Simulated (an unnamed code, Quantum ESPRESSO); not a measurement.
# KNaICl (P4/mmm): modes at Γ and the response to a field, part 2 of 4

Which modes does KNaICl (P4/mmm) have at the zone centre?

Quantum ESPRESSO 7.5; DFT PBEsol, scalar-relativistic, plane waves, PseudoDojo norm-conserving pseudopotentials.

So far. Step 2 (A first look): A gap of 3.9 eV opens on this mesh, so the crystal is taken as an insulator; the start stands at -0.93 GPa. Step 4 (Self-consistent run for the response): The cell stands at -0.069 GPa, close enough for phonons. The relaxed cell has a = 4.427, c = 6.671 Å (conventional setting).

## Step 5: Zone-centre response

At q = 0 one unit cell holds all displacements; symmetry groups them into irreducible representations that are solved one by one. The response to a field gives ε∞ and the Born charges, which polar modes need.

Input file ph.in:

```
phonons
&INPUTPH
  prefix = 'x'
  outdir = './tmp'
  fildyn = 'g.dyn'
  tr2_ph = 1.0d-18
  epsil  = .true.
/
0.000000000 0.000000000 0.000000000
```

On the command line:

```sh
> OMP_NUM_THREADS=1 mpirun -n 4 ph.x -nk 4 -in ph.in > ph.out
```

Output:

```text
[banners, grids, parts of the stress and lines that vanish by symmetry left out]
[banner, memory and clock lines left out]
Program PHONON v.7.5

     ./tmp/x.save/

     IMPORTANT: XC functional enforced from input :
     Exchange-correlation= PBESOL
                           (   1   4  10   8   0   0   0)
     Any further DFT definition will be discarded
     Please, verify this is what you really want

     G-vector sticks info

     Reading collected, re-writing distributed wavefunctions in ./tmp/

     Number and degeneracy of irreps per q-point
       N         xq(1)         xq(2)         xq(3)   N irreps
       1   0.000000000   0.000000000   0.000000000       8
        1   1   1   1   2   2   2   2

     Calculation of q =    0.0000000   0.0000000   0.0000000

     phonons

     bravais-lattice index     =            0
     lattice parameter (alat)  =       8.3659  a.u.
     unit-cell volume          =     882.2680 (a.u.)^3
     number of atoms/cell      =            4
     number of atomic types    =            4
     kinetic-energy cut-off    =      76.0000  Ry
     charge density cut-off    =     304.0000  Ry
     convergence threshold     =      1.0E-18
     beta                      =       0.7000
     number of iterations used =            4
     Exchange-correlation= PBESOL
                           (   1   4  10   8   0   0   0)

     celldm(1)=    8.36593  celldm(2)=    0.00000  celldm(3)=    0.00000
     celldm(4)=    0.00000  celldm(5)=    0.00000  celldm(6)=    0.00000

     crystal axes: (cart. coord. in units of alat)
               a(1) = (  1.0000  0.0000  0.0000 )
               a(2) = (  0.0000  1.0000  0.0000 )
               a(3) = (  0.0000  0.0000  1.5068 )

     reciprocal axes: (cart. coord. in units 2 pi/alat)
               b(1) = (  1.0000  0.0000  0.0000 )
               b(2) = (  0.0000  1.0000  0.0000 )
               b(3) = (  0.0000  0.0000  0.6637 )

     Atoms inside the unit cell:

     Cartesian axes

     site n.  atom      mass           positions (alat units)
        1  K      39.0983   tau(    1) = (    0.50000    0.50000    0.75340  )
        2  Na     22.9898   tau(    2) = (    0.00000    0.00000    0.00000  )
        3  I     126.9045   tau(    3) = (    0.50000    0.50000    0.00000  )
        4  Cl     35.4500   tau(    4) = (    0.00000    0.00000    0.75340  )

     Computing dynamical matrix for
                    q = (   0.0000000   0.0000000   0.0000000 )

     17 Sym.Ops. (with q -> -q+G )

     G cutoff =  538.9427  (  78913 G-vectors)     FFT grid: ( 48, 48, 72)
     number of k points=    18
                       cart. coord. in units 2pi/alat
        k(    1) = (   0.0000000   0.0000000   0.0000000), wk =   0.0312500
        k(    2) = (   0.0000000   0.0000000   0.1659138), wk =   0.0625000
        k(    3) = (   0.0000000   0.0000000  -0.3318276), wk =   0.0312500
        [... further k-points left out ...]

     PseudoPot. # 1 for K  read from file:
     ./pseudo/K.upf
     Pseudo is Norm-conserving + core correction, Zval =  9.0
     Using radial grid of 2250 points,  6 beta functions with:
                l(1) =   0
                l(2) =   0
                l(3) =   1
                l(4) =   1
                l(5) =   2
                l(6) =   2

     PseudoPot. # 2 for Na read from file:
     ./pseudo/Na.upf
     Pseudo is Norm-conserving, Zval =  9.0
     Using radial grid of 2016 points,  4 beta functions with:
                l(1) =   0
                l(2) =   0
                l(3) =   1
                l(4) =   1

     PseudoPot. # 3 for I  read from file:
     ./pseudo/I.upf
     Pseudo is Norm-conserving + core correction, Zval =  7.0
     Using radial grid of 1182 points,  6 beta functions with:
                l(1) =   0
                l(2) =   0
                l(3) =   1
                l(4) =   1
                l(5) =   2
                l(6) =   2

     PseudoPot. # 4 for Cl read from file:
     ./pseudo/Cl.upf
     Pseudo is Norm-conserving + core correction, Zval =  7.0
     Using radial grid of 1028 points,  6 beta functions with:
                l(1) =   0
                l(2) =   0
                l(3) =   1
                l(4) =   1
                l(5) =   2
                l(6) =   2

     Mode symmetry, D_4h(4/mmm) point group:

     Electric field:
     Dielectric constant
     Born effective charges as d Force / d E

     Atomic displacements:
     There are    8 irreducible representations

     Representation     1      1 modes -  To be done

     Representation     2      1 modes -  To be done

     Representation     3      1 modes -  To be done

     Representation     4      1 modes -  To be done

     Representation     5      2 modes -  To be done

     Representation     6      2 modes -  To be done

     Representation     7      2 modes -  To be done

     Representation     8      2 modes -  To be done

     Alpha used in Ewald sum =   2.8000

     Electric Fields Calculation

      thresh= 1.000E-02 alpha_mix =  0.700 |ddv_scf|^2 =  1.613E-07

      thresh= 4.016E-05 alpha_mix =  0.700 |ddv_scf|^2 =  3.245E-08

      thresh= 1.801E-05 alpha_mix =  0.700 |ddv_scf|^2 =  2.823E-09

      thresh= 5.313E-06 alpha_mix =  0.700 |ddv_scf|^2 =  7.803E-10

      thresh= 2.793E-06 alpha_mix =  0.700 |ddv_scf|^2 =  2.658E-12

      thresh= 1.630E-07 alpha_mix =  0.700 |ddv_scf|^2 =  2.203E-13

      thresh= 4.693E-08 alpha_mix =  0.700 |ddv_scf|^2 =  1.631E-14

      thresh= 1.277E-08 alpha_mix =  0.700 |ddv_scf|^2 =  4.975E-16

      thresh= 2.230E-09 alpha_mix =  0.700 |ddv_scf|^2 =  1.082E-16

      thresh= 1.040E-09 alpha_mix =  0.700 |ddv_scf|^2 =  5.435E-18

      thresh= 2.331E-10 alpha_mix =  0.700 |ddv_scf|^2 =  9.335E-19

     End of electric fields calculation

          Dielectric constant in cartesian axis

          (       2.929622278       0.000000000       0.000000000 )
          (       0.000000000       2.929622278       0.000000000 )
          (       0.000000000       0.000000000       2.788157713 )

          Effective charges (d Force / dE) in cartesian axis without acoustic sum rule applied (asr)

           atom    1  K     Mean Z*:        1.11281
      Ex  (        1.10465        0.00000        0.00000 )
      Ey  (        0.00000        1.10465        0.00000 )
      Ez  (        0.00000        0.00000        1.12914 )
           atom    2  Na    Mean Z*:        1.16046
      Ex  (        1.24311        0.00000        0.00000 )
      Ey  (        0.00000        1.24311        0.00000 )
      Ez  (        0.00000        0.00000        0.99517 )
           atom    3  I     Mean Z*:       -1.08867
      Ex  (       -1.21937        0.00000        0.00000 )
      Ey  (        0.00000       -1.21937        0.00000 )
      Ez  (        0.00000        0.00000       -0.82728 )
           atom    4  Cl    Mean Z*:       -1.24108
      Ex  (       -1.20929        0.00000        0.00000 )
      Ey  (        0.00000       -1.20929        0.00000 )
      Ez  (        0.00000        0.00000       -1.30465 )

          Effective charges Sum: Mean:       -0.05648
             -0.08090        0.00000        0.00000
              0.00000       -0.08090        0.00000
              0.00000        0.00000       -0.00762

          Effective charges (d Force / dE) in cartesian axis with asr applied:
           atom    1  K     Mean Z*:        1.12693
      E*x (        1.12487        0.00000        0.00000 )
      E*y (        0.00000        1.12487        0.00000 )
      E*z (        0.00000        0.00000        1.13104 )
           atom    2  Na    Mean Z*:        1.17458
      E*x (        1.26333        0.00000        0.00000 )
      E*y (        0.00000        1.26333        0.00000 )
      E*z (        0.00000        0.00000        0.99708 )
           atom    3  I     Mean Z*:       -1.07455
      E*x (       -1.19914        0.00000        0.00000 )
      E*y (        0.00000       -1.19914        0.00000 )
      E*z (        0.00000        0.00000       -0.82538 )
           atom    4  Cl    Mean Z*:       -1.22696
      E*x (       -1.18907        0.00000        0.00000 )
      E*y (        0.00000       -1.18907        0.00000 )
      E*z (        0.00000        0.00000       -1.30274 )

     Representation #   1 mode #   1

     Self-consistent Calculation

      thresh= 1.000E-02 alpha_mix =  0.700 |ddv_scf|^2 =  5.408E-06

      thresh= 2.326E-04 alpha_mix =  0.700 |ddv_scf|^2 =  5.388E-06

      thresh= 2.321E-04 alpha_mix =  0.700 |ddv_scf|^2 =  7.762E-09

[...]
End of self-consistent calculation

     Convergence has been achieved

     Representation #   2 mode #   2

     Self-consistent Calculation

[...]
End of self-consistent calculation

     Convergence has been achieved

     Representation #   3 mode #   3

     Self-consistent Calculation

[...]
End of self-consistent calculation

     Convergence has been achieved

     Representation #   4 mode #   4

     Self-consistent Calculation

[...]
End of self-consistent calculation

     Convergence has been achieved

     Representation #   5 modes #   5   6

     Self-consistent Calculation

[...]
End of self-consistent calculation

     Convergence has been achieved

     Representation #   6 modes #   7   8

     Self-consistent Calculation

[...]
End of self-consistent calculation

     Convergence has been achieved

     Representation #   7 modes #   9  10

     Self-consistent Calculation

[...]
End of self-consistent calculation

     Convergence has been achieved

     Representation #   8 modes #  11  12

     Self-consistent Calculation

[...]
thresh= 2.875E-05 alpha_mix =  0.700 |ddv_scf|^2 =  7.861E-10

      thresh= 2.804E-06 alpha_mix =  0.700 |ddv_scf|^2 =  4.156E-11

      thresh= 6.447E-07 alpha_mix =  0.700 |ddv_scf|^2 =  5.280E-13

      thresh= 7.266E-08 alpha_mix =  0.700 |ddv_scf|^2 =  3.319E-15

      thresh= 5.761E-09 alpha_mix =  0.700 |ddv_scf|^2 =  4.201E-16

      thresh= 2.050E-09 alpha_mix =  0.700 |ddv_scf|^2 =  3.142E-17

      thresh= 5.605E-10 alpha_mix =  0.700 |ddv_scf|^2 =  5.613E-19

     End of self-consistent calculation

     Convergence has been achieved

     Number of q in the star =    1
     List of q in the star:
          1   0.000000000   0.000000000   0.000000000

          Dielectric constant in cartesian axis

          (       2.929622278       0.000000000       0.000000000 )
          (       0.000000000       2.929622278       0.000000000 )
          (       0.000000000       0.000000000       2.788157713 )

          Effective charges (d Force / dE) in cartesian axis without acoustic sum rule applied (asr)

           atom    1  K     Mean Z*:        1.11281
      Ex  (        1.10465        0.00000        0.00000 )
      Ey  (        0.00000        1.10465        0.00000 )
      Ez  (        0.00000        0.00000        1.12914 )
           atom    2  Na    Mean Z*:        1.16046
      Ex  (        1.24311        0.00000        0.00000 )
      Ey  (        0.00000        1.24311        0.00000 )
      Ez  (        0.00000        0.00000        0.99517 )
           atom    3  I     Mean Z*:       -1.08867
      Ex  (       -1.21937        0.00000        0.00000 )
      Ey  (        0.00000       -1.21937        0.00000 )
      Ez  (        0.00000        0.00000       -0.82728 )
           atom    4  Cl    Mean Z*:       -1.24108
      Ex  (       -1.20929        0.00000        0.00000 )
      Ey  (        0.00000       -1.20929        0.00000 )
      Ez  (        0.00000        0.00000       -1.30465 )

          Effective charges Sum: Mean:       -0.05648
             -0.08090        0.00000        0.00000
              0.00000       -0.08090        0.00000
              0.00000        0.00000       -0.00762

          Effective charges (d Force / dE) in cartesian axis with asr applied:
           atom    1  K     Mean Z*:        1.12693
      E*x (        1.12487        0.00000        0.00000 )
      E*y (        0.00000        1.12487        0.00000 )
      E*z (        0.00000        0.00000        1.13104 )
           atom    2  Na    Mean Z*:        1.17458
      E*x (        1.26333        0.00000        0.00000 )
      E*y (        0.00000        1.26333        0.00000 )
      E*z (        0.00000        0.00000        0.99708 )
           atom    3  I     Mean Z*:       -1.07455
      E*x (       -1.19914        0.00000        0.00000 )
      E*y (        0.00000       -1.19914        0.00000 )
      E*z (        0.00000        0.00000       -0.82538 )
           atom    4  Cl    Mean Z*:       -1.22696
      E*x (       -1.18907        0.00000        0.00000 )
      E*y (        0.00000       -1.18907        0.00000 )
      E*z (        0.00000        0.00000       -1.30274 )

     Diagonalizing the dynamical matrix

     q = (    0.000000000   0.000000000   0.000000000 )

 **************************************************************************
     freq (    1) =      -2.375647 [THz] =     -79.243048 [cm-1]
     freq (    2) =       0.511237 [THz] =      17.053038 [cm-1]
     freq (    3) =       0.511237 [THz] =      17.053038 [cm-1]
     freq (    4) =       0.780438 [THz] =      26.032609 [cm-1]
     freq (    5) =       1.163406 [THz] =      38.807045 [cm-1]
     freq (    6) =       1.163406 [THz] =      38.807045 [cm-1]
     freq (    7) =       2.721987 [THz] =      90.795713 [cm-1]
     freq (    8) =       4.032142 [THz] =     134.497774 [cm-1]
     freq (    9) =       4.032142 [THz] =     134.497774 [cm-1]
     freq (   10) =       4.564663 [THz] =     152.260784 [cm-1]
     freq (   11) =       4.964991 [THz] =     165.614278 [cm-1]
     freq (   12) =       4.964991 [THz] =     165.614278 [cm-1]
 **************************************************************************

     Mode symmetry, D_4h(4/mmm) point group:

     freq (   1-   1) =        -79.2  [cm-1]   --> A_2u X_4' M_4'  I
     freq (   2-   3) =         17.1  [cm-1]   --> E_u  X_5' M_5'  I
     freq (   4-   4) =         26.0  [cm-1]   --> A_2u X_4' M_4'  I
     freq (   5-   6) =         38.8  [cm-1]   --> E_u  X_5' M_5'  I
     freq (   7-   7) =         90.8  [cm-1]   --> A_2u X_4' M_4'  I
     freq (   8-   9) =        134.5  [cm-1]   --> E_u  X_5' M_5'  I
     freq (  10-  10) =        152.3  [cm-1]   --> A_2u X_4' M_4'  I
     freq (  11-  12) =        165.6  [cm-1]   --> E_u  X_5' M_5'  I
```

Read from the output:

```
miss of the charge sum rule                                       : 0.08090 e
largest acoustic frequency at the zone centre before the sum rule : 26.03 cm⁻¹
highest optical zone-centre mode (no LO-TO term)                  : 165.6 cm⁻¹
lowest optical zone-centre mode                                   : -79.24 cm⁻¹
mean high-frequency dielectric constant                           : 2.882
largest Born charge in size (third of the trace)                  : 1.241 e
```

Optical modes; normalised displacements of the dynamical-matrix file. Modes at Γ, with each element's share of the kinetic energy (negative means imaginary):

```
mode  frequency (cm⁻¹)  symmetry  K %  Na %  I %  Cl %
   1             -79.2       A2u    0    43    2    55
   2              38.8        Eu   23     4   61    12
   3              38.8        Eu   23     4   61    12
   4              90.8       A2u    0    42   17    41
   5             134.5        Eu   41     0    0    59
   6             134.5        Eu   41     0    0    59
   7             152.3       A2u   81     1   17     1
   8             165.6        Eu    0    92    8     0
   9             165.6        Eu    0    92    8     0
```

Displacements in mode 1 (-79.2 cm⁻¹), the largest set to 1:
```
K1   0.00  0.00  0.07
Na2  0.00  0.00 -1.00
I3   0.00  0.00  0.09
Cl4  0.00  0.00  0.92
```

Displacements in mode 5 (134.5 cm⁻¹), the largest set to 1:
```
K1  -0.50  0.79  0.00
Na2  0.03 -0.05  0.00
I3  -0.03  0.04  0.00
Cl4  0.64 -1.00  0.00
```

Born charge (rows field, columns displacement), before the sum rule (e), principal values of the symmetric part by kind of site:

```
atom  atoms with these values    low  middle   high   mean
  K1                        1   1.10    1.10   1.13   1.11
 Na2                        1   1.00    1.24   1.24   1.16
  I3                        1  -1.22   -1.22  -0.83  -1.09
 Cl4                        1  -1.30   -1.21  -1.21  -1.24
```

In full for K1:

```
1.10 0.00 0.00
0.00 1.10 0.00
0.00 0.00 1.13
```

High-frequency dielectric tensor:

```
2.93 0.00 0.00
0.00 2.93 0.00
0.00 0.00 2.79
```

The acoustic modes at Γ come out as far as 26.0 cm⁻¹ from zero, where they should vanish, a sizeable error of basis and grid or of the response kernel of this functional; the Born charges miss their sum rule by 0.081 e, too much: mesh or cutoff is short for the field response. The lowest optical mode is imaginary, 79i cm⁻¹, an instability at this level and on this k mesh.

## Step 6: Zone-centre analysis

A rigid shift of the crystal must cost nothing, but grids and finite bases break this; the acoustic sum rule is imposed before the matrix is diagonalised again. With Born charges the intensities follow; a static dielectric tensor has no meaning with imaginary modes.

Input file dynmat.in:

```
&INPUT
  fildyn = 'g.dyn'
  asr    = 'simple'
  lperm  = .true.
/
```

On the command line:

```sh
> dynmat.x -in dynmat.in > dynmat.out
```

Output:

```text
[banner, memory and clock lines left out]
Program DYNMAT v.7.5

     Reading Dynamical Matrix from file g.dyn
     ...Force constants read
     ...epsilon and Z* read
     A direction for q was not specified:TO-LO splitting will be absent

     Polarizability (A^3 units)
     multiply by 0.614443 for Clausius-Mossotti correction
        20.075500    0.000000    0.000000
         0.000000   20.075500    0.000000
         0.000000    0.000000   18.603724

     IR activities are in (D/A)^2/amu units

# mode   [cm-1]    [THz]      IR
    1    -97.42   -2.9206    2.0667
    2     -0.00   -0.0000    0.0000
    3     -0.00   -0.0000    0.0000
    4      0.00    0.0000    0.0000
    5     37.87    1.1353    0.0262
    6     37.87    1.1353    0.0262
    7     80.65    2.4179    0.0417
    8    135.36    4.0579    1.2915
    9    135.36    4.0579    1.2915
   10    148.33    4.4469    2.2122
   11    148.33    4.4469    2.2122
   12    152.78    4.5802    0.8725

Electronic dielectric permittivity tensor (relative, adimensional)
         2.929622    0.000000    0.000000
         0.000000    2.929622    0.000000
         0.000000    0.000000    2.788158

 ... with zone-center polar mode contributions
         6.017661    0.000000   -0.000000
         0.000000    6.017661    0.000000
        -0.000000    0.000000    3.502603

63 [cm-1]
[end of the log left out, with the tail of the file of modes that dynmat.x writes under the same name]
```

This step gave:

```yaml
highest_optical_zone_centre_mode_no_lo_to_term: 152.8 cm⁻¹
lowest_optical_zone_centre_mode: -97.42 cm⁻¹
```

Zone-centre frequencies as printed; negative means imaginary. Modes:

| mode | frequency (cm⁻¹) |
| --- | --- |
| 1 | -97.42 |
| 2 | 0 |
| 3 | 0 |
| 4 | 0 |
| 5 | 37.87 |
| 6 | 37.87 |
| 7 | 80.65 |
| 8 | 135.4 |
| 9 | 135.4 |
| 10 | 148.3 |
| 11 | 148.3 |
| 12 | 152.8 |

Degenerate modes summed, no LO-TO term; imaginary modes left out. Infrared lines, with heights relative to the strongest:

```csv
position (cm⁻¹),lines merged,"IR intensity, relative"
38,2,1.2
81,1,0.9
135,2,58
148,2,100
153,1,20
```

The rule also moves an optical mode by 18.2 cm⁻¹.

(Part 2 of 4 ends here.)

[Host names and launcher messages were left out of these logs when they were recorded.]

[Logs are printed without paths, hosts, clocks, repeated set-up lines and the standing remarks that a program may print on its own settings, such as how far it seeks lower states.]

[Hosts, paths, dates, database ids (printed as entryN), source tags and the programs' standing remarks are cut or masked in the printed files.]
